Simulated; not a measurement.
Entries from a set of simulations; values are calculated unless marked as measured.

```
! title: Mg2SO (built on the sites of a database entry of MgO): the cell at rest
! method: DFT PBE, scalar-relativistic, plane waves, norm-conserving pseudopotentials
! program: unnamed code
! settings of one run: cutoff 1240 eV, 9×9×4 k-mesh, fixed occupations
! cost: 4 runs, 2.4 min in all on 4 threads of Arm Neoverse N1, shared host (the runs of this entry)
! notes: The structure was built from a prototype and need not be the compound’s stable phase. The starting cell was built on a prototype and not taken from a measurement, so the phase need not exist.
! space group after relaxation (within 0.01 Å): P3m1
! lattice constant a: 3.655 Å
! lattice constant b: 3.655 Å
! lattice constant c: 5.976 Å
! volume per atom: 17.3 Å³
! gap on the k-mesh: 1.54 eV
CELL_PARAMETERS angstrom
3.65464 0.00000 0.00000
-1.82732 3.16501 0.00000
0.00000 0.00000 5.97609
ATOMIC_POSITIONS crystal
Mg 0.33333 0.66667 0.97383
Mg 0.66667 0.33333 0.55951
S 0.33333 0.66667 0.38608
O 0.66667 0.33333 0.88978
```

[Logs are printed without paths, hosts, clocks, repeated set-up lines and the standing remarks that a program may print on its own settings, such as how far it seeks lower states.]

[Hosts, paths, dates, database ids (printed as entryN), source tags and the programs' standing remarks are cut or masked in the printed files.]
